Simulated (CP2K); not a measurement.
# NEXAFS of azetidine from linear-response TDDFT

Wanted: line positions and strengths at the C K edge of azetidine.

Main program and level: CP2K 2026.2; linear-response TDDFT with core-valence separation, all-electron GAPW.

Report form: the programs' logs are mostly left out.

## (1) The structure

Bond lengths: C1–C2 1.535 Å, C2–N3 1.483 Å, C1–C4 1.535 Å, N3–C4 1.483 Å, C1–H5 1.096 Å, C1–H6 1.092 Å, C2–H7 1.096 Å, C2–H8 1.093 Å, N3–H9 1.021 Å, C4–H10 1.093 Å, C4–H11 1.096 Å. Angles: C1–C2–N3 88.3°, C1–C2–H7 114.5°, C1–C2–H8 115.8°, N3–C2–H7 113.4°, N3–C2–H8 114.9°, H7–C2–H8 108.9°, C2–C1–C4 84.8°, C2–C1–H5 114.1°, C2–C1–H6 116.4°, C4–C1–H5 114.1°, C4–C1–H6 116.4°, H5–C1–H6 109.5°, C2–N3–C4 88.5°, C2–N3–H9 112.9°.

## (2) Geometry

The start structure is a rough guess, built from the bonding pattern.

Contents of run.inp:

```
&GLOBAL
  PROJECT mol
  RUN_TYPE GEO_OPT
  PRINT_LEVEL LOW
  PREFERRED_DIAG_LIBRARY SCALAPACK
&END GLOBAL
&MOTION
  &GEO_OPT
    OPTIMIZER BFGS
    MAX_ITER 60
    MAX_FORCE 6.0E-4
    MAX_DR 6.0E-3
    RMS_DR 3.0E-3
  &END GEO_OPT
&END MOTION
&FORCE_EVAL
  &DFT
    BASIS_SET_FILE_NAME BASIS_MOLOPT_UZH
    POTENTIAL_FILE_NAME POTENTIAL_UZH
    CHARGE 0
    &MGRID
      CUTOFF 320
      REL_CUTOFF 40
    &END MGRID
    &SCF
      EPS_SCF 1.0E-6
      MAX_SCF 60
    &END SCF
    &XC
      &XC_FUNCTIONAL PBE
      &END XC_FUNCTIONAL
    &END XC
  &END DFT
  &SUBSYS
    &CELL
      ABC 11 11 11
      PERIODIC XYZ
    &END CELL
    &TOPOLOGY
      &CENTER_COORDINATES
      &END CENTER_COORDINATES
    &END TOPOLOGY
    &COORD
      C    -0.059900    0.878700   -0.223200
      C     1.053800   -0.168100   -0.078400
      N     0.063500   -1.069900    0.559000
      C    -1.008600   -0.325800   -0.146300
      H    -0.140500    1.566600    0.626300
      H    -0.072700    1.447300   -1.155800
      H     1.442400   -0.551600   -1.028900
      H     1.895100    0.117300    0.559100
      H     0.021700   -0.960300    1.573000
      H    -1.923300   -0.174800    0.433400
      H    -1.271400   -0.759200   -1.118200
    &END COORD
    &KIND C
      BASIS_SET TZV2P-MOLOPT-PBE-GTH-q4
      POTENTIAL GTH-PBE-q4
    &END KIND
    &KIND N
      BASIS_SET TZV2P-MOLOPT-PBE-GTH-q5
      POTENTIAL GTH-PBE-q5
    &END KIND
    &KIND H
      BASIS_SET TZV2P-MOLOPT-PBE-GTH-q1
      POTENTIAL GTH-PBE-q1
    &END KIND
  &END SUBSYS
&END FORCE_EVAL
```

The run is started by

```sh
$ OMP_NUM_THREADS=2 cp2k.psmp -i run.inp -o run.out
```

The job ended after 8.1 min (2 threads of Arm Neoverse V1, shared host; peak memory 0.75 GiB; 14 min of CPU time).

The optimisation converged. Bond lengths (Å): C1–C2 1.548, C1–C4 1.549, C2–N3 1.493, N3–C4 1.493, C–H 1.095 to 1.105, N–H 1.022.

## (3) C K edge, PBEh(45%), aug-cc-pVDZ

One atom of each bonding pattern is excited: C1 (bonded to 2 C and 2 H) and C2 (bonded to C, N and 2 H), counted 2 times.

Contents of run.inp:

```
&GLOBAL
  PROJECT mol
  RUN_TYPE ENERGY
  PRINT_LEVEL LOW
  PREFERRED_DIAG_LIBRARY SCALAPACK
&END GLOBAL
&FORCE_EVAL
  &DFT
    BASIS_SET_FILE_NAME EMSL_BASIS_SETS
    POTENTIAL_FILE_NAME POTENTIAL
    AUTO_BASIS RI_XAS MEDIUM
    CHARGE 0
    &MGRID
      CUTOFF 300
      REL_CUTOFF 50
      NGRIDS 5
    &END MGRID
    &QS
      METHOD GAPW
    &END QS
    &POISSON
      PERIODIC NONE
      PSOLVER WAVELET
    &END POISSON
    &SCF
      SCF_GUESS ATOMIC
      EPS_SCF 1.0E-07
      MAX_SCF 60
    &END SCF
    &XC
      &XC_FUNCTIONAL
        &HYB_GGA_XC_PBEH
          _BETA 0.45
        &END HYB_GGA_XC_PBEH
      &END XC_FUNCTIONAL
      &HF
        FRACTION 0.45
        &MEMORY
          MAX_MEMORY 3600
        &END MEMORY
      &END HF
    &END XC
    &XAS_TDP
      &DONOR_STATES
        DEFINE_EXCITED BY_INDEX
        ATOM_LIST 1 2
        STATE_TYPES 1s 1s
        N_SEARCH 4
        LOCALIZE
      &END DONOR_STATES
      TAMM_DANCOFF T
      N_EXCITED 30
      GRID C 150 200
      &KERNEL
        RI_REGION 3
        &XC_FUNCTIONAL
          &HYB_GGA_XC_PBEH
            _BETA 0.45
          &END HYB_GGA_XC_PBEH
        &END XC_FUNCTIONAL
        &EXACT_EXCHANGE
          FRACTION 0.45
        &END EXACT_EXCHANGE
      &END KERNEL
    &END XAS_TDP
    &LOCALIZE
    &END LOCALIZE
  &END DFT
  &SUBSYS
    &CELL
      ABC 12 12 12
      PERIODIC NONE
    &END CELL
    &TOPOLOGY
      &CENTER_COORDINATES
      &END CENTER_COORDINATES
    &END TOPOLOGY
    &COORD
      C    -0.011746    0.824383   -0.539582
      C     1.057426   -0.096874    0.097150
      N     0.030246   -1.176999    0.174050
      C    -1.054257   -0.158474    0.050232
      H    -0.049162    1.864621   -0.200102
      H     0.015079    0.796719   -1.634693
      H     1.943510   -0.352186   -0.501633
      H     1.389895    0.278556    1.081666
      H     0.026113   -1.714278    1.043246
      H    -1.451396    0.197983    1.017491
      H    -1.895707   -0.463450   -0.587823
    &END COORD
    &KIND C
      BASIS_SET aug-cc-pVDZ
      POTENTIAL ALL
    &END KIND
    &KIND N
      BASIS_SET aug-cc-pVDZ
      POTENTIAL ALL
    &END KIND
    &KIND H
      BASIS_SET aug-cc-pVDZ
      POTENTIAL ALL
    &END KIND
  &END SUBSYS
&END FORCE_EVAL
```

Run time: 52 s. Hardware: 2 threads; peak memory 1.4 GiB.

155 basis functions. The leading line of an atom is its first one with 35 % of the strongest within 2.5 eV of its lowest line over the strength cut. The first lines with a strength over 0.0015, states within 0.01 eV together:

| atom | energy (eV) | states | strength, one atom |
| --- | --- | --- | --- |
| C1 (bonded to 2 C and 2 H) | 283.82 | 1 | 0.0071 |
|  | 284.25 | 1 | 0.0143 |
|  | 284.46 | 1 | 0.0098 |
|  | 284.54 | 1 | 0.0040 |
|  | 285.51 | 1 | 0.0061 |
|  | 285.67 | 1 | 0.0022 |
|  | 285.85 | 1 | 0.0046 |
| C2 (bonded to C, N and 2 H), 2 alike | 284.33 | 1 | 0.0127 |
|  | 284.70 | 1 | 0.0158 |
|  | 284.96 | 1 | 0.0178 |
|  | 286.18 | 1 | 0.0093 |
|  | 286.31 | 1 | 0.0031 |
|  | 286.34 | 1 | 0.0073 |
|  | 286.52 | 1 | 0.0021 |

On this uncorrected scale the thresholds (GW2X ionisation energy less its shift, from the run below) lie at C1 285.8 and C2 286.4 eV; lines above them are discretised continuum.

Broadened with Gaussians of full width 0.5 eV, alike atoms added (oscillator strength per eV; rows of zeros left out):

| E (eV) | sum | C1 | C2 |
| --- | --- | --- | --- |
| 283.50 | 0.004 | 0.004 | 0.000 |
| 283.75 | 0.016 | 0.014 | 0.001 |
| 284.00 | 0.039 | 0.025 | 0.014 |
| 284.25 | 0.093 | 0.043 | 0.051 |
| 284.50 | 0.119 | 0.039 | 0.080 |
| 284.75 | 0.118 | 0.014 | 0.105 |
| 285.00 | 0.090 | 0.002 | 0.088 |
| 285.25 | 0.039 | 0.007 | 0.033 |
| 285.50 | 0.030 | 0.023 | 0.007 |
| 285.75 | 0.058 | 0.051 | 0.007 |
| 286.00 | 0.096 | 0.059 | 0.036 |
| 286.25 | 0.110 | 0.032 | 0.078 |
| 286.50 | 0.103 | 0.024 | 0.079 |
| 286.75 | 0.096 | 0.028 | 0.068 |
| 287.00 | 0.090 | 0.025 | 0.065 |
| 287.25 | 0.092 | 0.017 | 0.075 |
| 287.50 | 0.089 | 0.017 | 0.072 |
| 287.75 | 0.055 | 0.013 | 0.042 |
| 288.00 | 0.057 | 0.023 | 0.033 |
| 288.25 | 0.097 | 0.039 | 0.058 |
| 288.50 | 0.091 | 0.023 | 0.068 |
| 288.75 | 0.065 | 0.010 | 0.056 |
| 289.00 | 0.051 | 0.011 | 0.040 |
| 289.25 | 0.037 | 0.006 | 0.032 |
| 289.50 | 0.024 | 0.001 | 0.023 |
| 289.75 | 0.014 | 0.001 | 0.013 |
| 290.00 | 0.011 | 0.005 | 0.006 |
| 290.25 | 0.019 | 0.016 | 0.002 |
| 290.50 | 0.022 | 0.019 | 0.002 |
| 290.75 | 0.015 | 0.009 | 0.007 |
| 291.00 | 0.024 | 0.008 | 0.016 |
| 291.25 | 0.048 | 0.014 | 0.034 |

## (4) GW2X correction, C K edge

Changed: GW2X switched on. The orbitals of the earlier run with this functional and basis are copied in, so most of the SCF is skipped.

run.inp: that of step 3 with these lines changed.

```diff
@@ -25,3 +25,3 @@
     &SCF
-      SCF_GUESS ATOMIC
+      SCF_GUESS RESTART
       EPS_SCF 1.0E-07
@@ -64,2 +64,4 @@
       &END KERNEL
+      &GW2X
+      &END GW2X
     &END XAS_TDP
```

Wall time 22 s (2 threads); peak memory 1.5 GiB; 37 s of CPU time.

The closing ENERGY line (-172.093 Ha) differs from the SCF total energy (-173.078 Ha); it is printed after the GW2X step and isn't used here.

Against PBEh(45%) in aug-cc-pVDZ, the leading lines move by +6.02 eV (C1, to 290.27) and +6.05 eV (C2, to 290.38).

| atom | GW2X shift (eV) | core ionisation energy (eV) | leading line (eV) | term value (eV) |
| --- | --- | --- | --- | --- |
| C1 | 6.03 | 291.79 | 290.27 | 1.52 |
| C2 | 6.05 | 292.47 | 290.38 | 2.09 |

## (5) Another functional, C K edge

Changed: functional from PBEh(45%) to PBEh(60%).

run.inp: that of step 3 with these lines changed.

```diff
@@ -32,3 +32,3 @@
         &HYB_GGA_XC_PBEH
-          _BETA 0.45
+          _BETA 0.60
         &END HYB_GGA_XC_PBEH
@@ -36,3 +36,3 @@
       &HF
-        FRACTION 0.45
+        FRACTION 0.6
         &MEMORY
@@ -57,3 +57,3 @@
           &HYB_GGA_XC_PBEH
-            _BETA 0.45
+            _BETA 0.60
           &END HYB_GGA_XC_PBEH
@@ -61,3 +61,3 @@
         &EXACT_EXCHANGE
-          FRACTION 0.45
+          FRACTION 0.6
         &END EXACT_EXCHANGE
```

It took 53 s on 2 threads; peak memory 1.5 GiB; 91 s of CPU time.

Against PBEh(45%) in aug-cc-pVDZ, the leading line moves by +4.65 eV, to 288.98 eV; the strength of C2's goes from 0.0127 to 0.0320, so the two may not be the same state. For C1 the rule picks another line of the list in the two runs, so no shift is given. The next line of C2 over the strength cut lies 0.27 eV higher, against 0.37.

## (6) Another basis, C K edge

Changed: basis from aug-cc-pVDZ to 6-31G*.

run.inp: that of step 3 with these lines changed.

```diff
@@ -91,3 +91,3 @@
     &KIND C
-      BASIS_SET aug-cc-pVDZ
+      BASIS_SET 6-31G*
       POTENTIAL ALL
@@ -95,3 +95,3 @@
     &KIND N
-      BASIS_SET aug-cc-pVDZ
+      BASIS_SET 6-31G*
       POTENTIAL ALL
@@ -99,3 +99,3 @@
     &KIND H
-      BASIS_SET aug-cc-pVDZ
+      BASIS_SET 6-31G*
       POTENTIAL ALL
```

Elapsed: 30 s, on 2 threads; peak memory 1 GiB; 46 s of CPU time.

Against PBEh(45%) in aug-cc-pVDZ, the leading line moves by +0.84 eV, to 285.17 eV; the strength of C2's goes from 0.0127 to 0.0382, so the two may not be the same state. For C1 the rule picks another line of the list in the two runs, so no shift is given. The next line of C2 over the strength cut lies 0.64 eV higher, against 0.37.

| atom | energy (eV) | states | strength, one atom |
| --- | --- | --- | --- |
| C1 (bonded to 2 C and 2 H) | 285.22 | 1 | 0.0264 |
|  | 285.38 | 1 | 0.0308 |
|  | 285.48 | 1 | 0.0389 |
|  | 287.85 | 1 | 0.0192 |
| C2 (bonded to C, N and 2 H), 2 alike | 285.17 | 1 | 0.0382 |
|  | 285.81 | 1 | 0.0338 |
|  | 286.30 | 1 | 0.0297 |
|  | 287.21 | 1 | 0.0094 |

## (7) A changed run, C K edge

In this try the input is made faulty on purpose, to show what that does.

run.inp: that of step 3 with these lines changed.

```diff
@@ -91,3 +91,3 @@
     &KIND C
-      BASIS_SET aug-cc-pVDZ
+      BASIS_SET 3-21G*
       POTENTIAL ALL
@@ -95,3 +95,3 @@
     &KIND N
-      BASIS_SET aug-cc-pVDZ
+      BASIS_SET 3-21G*
       POTENTIAL ALL
@@ -99,3 +99,3 @@
     &KIND H
-      BASIS_SET aug-cc-pVDZ
+      BASIS_SET 3-21G*
       POTENTIAL ALL
```

The job ended after 23 s (2 threads; peak memory 1 GiB).

The input has a fault: the basis is far too small. Against PBEh(45%) in aug-cc-pVDZ, the leading line moves by -0.41 eV, to 283.92 eV; the strength of C2's goes from 0.0127 to 0.0407, so the two may not be the same state. For C1 the rule picks another line of the list in the two runs, so no shift is given. The next line of C2 over the strength cut lies 0.87 eV higher, against 0.37.

| atom | energy (eV) | states | strength, one atom |
| --- | --- | --- | --- |
| C1 (bonded to 2 C and 2 H) | 284.17 | 1 | 0.0270 |
|  | 284.22 | 1 | 0.0427 |
|  | 284.33 | 1 | 0.0331 |
|  | 287.01 | 1 | 0.0167 |
| C2 (bonded to C, N and 2 H), 2 alike | 283.92 | 1 | 0.0407 |
|  | 284.79 | 1 | 0.0362 |
|  | 285.33 | 1 | 0.0339 |
|  | 286.20 | 1 | 0.0069 |

## (8) The C K edge level by level

| level | exact exchange (%) | C1 (eV) | C2 (eV) |
| --- | --- | --- | --- |
| PBEh(45%) | 45 | 284.25* | 284.33 |
| PBEh(60%) | 60 | 288.59 | 288.98 |
| PBEh(45%) + GW2X | 45 | 290.27* | 290.38 |

Leading lines; a star marks one with a weaker line over the strength cut below it.

## (9) What came out

```json
{
  "C 1s ionisation energy, PBEh(45%) + GW2X": "C1 291.79 and C2 292.47 eV",
  "C K edge, leading lines, PBEh(45%) + GW2X": "C1 290.27 eV and C2 290.38 eV"
}
```

In words: At PBEh(45%) + GW2X the leading lines run from C1 (bonded to 2 C and 2 H) to C2 (bonded to C, N and 2 H) over 0.11 eV. Lines are vertical, at one geometry, with no vibrational structure. GW2X ionisation energies and lines can be off by 1 to 2 eV either way, and a good line position may hide errors that cancel. These values hold no scalar relativity, about 0.1 eV for C 1s. Rydberg lines, and the discretised continuum above threshold, depend on the basis and the box.

[Logs are printed without paths, hosts, clocks, repeated set-up lines and the standing remarks that a program may print on its own settings, such as how far it seeks lower states.]

[Hosts, paths, dates, database ids (printed as entryN), source tags and the programs' standing remarks are cut or masked in the printed files.]
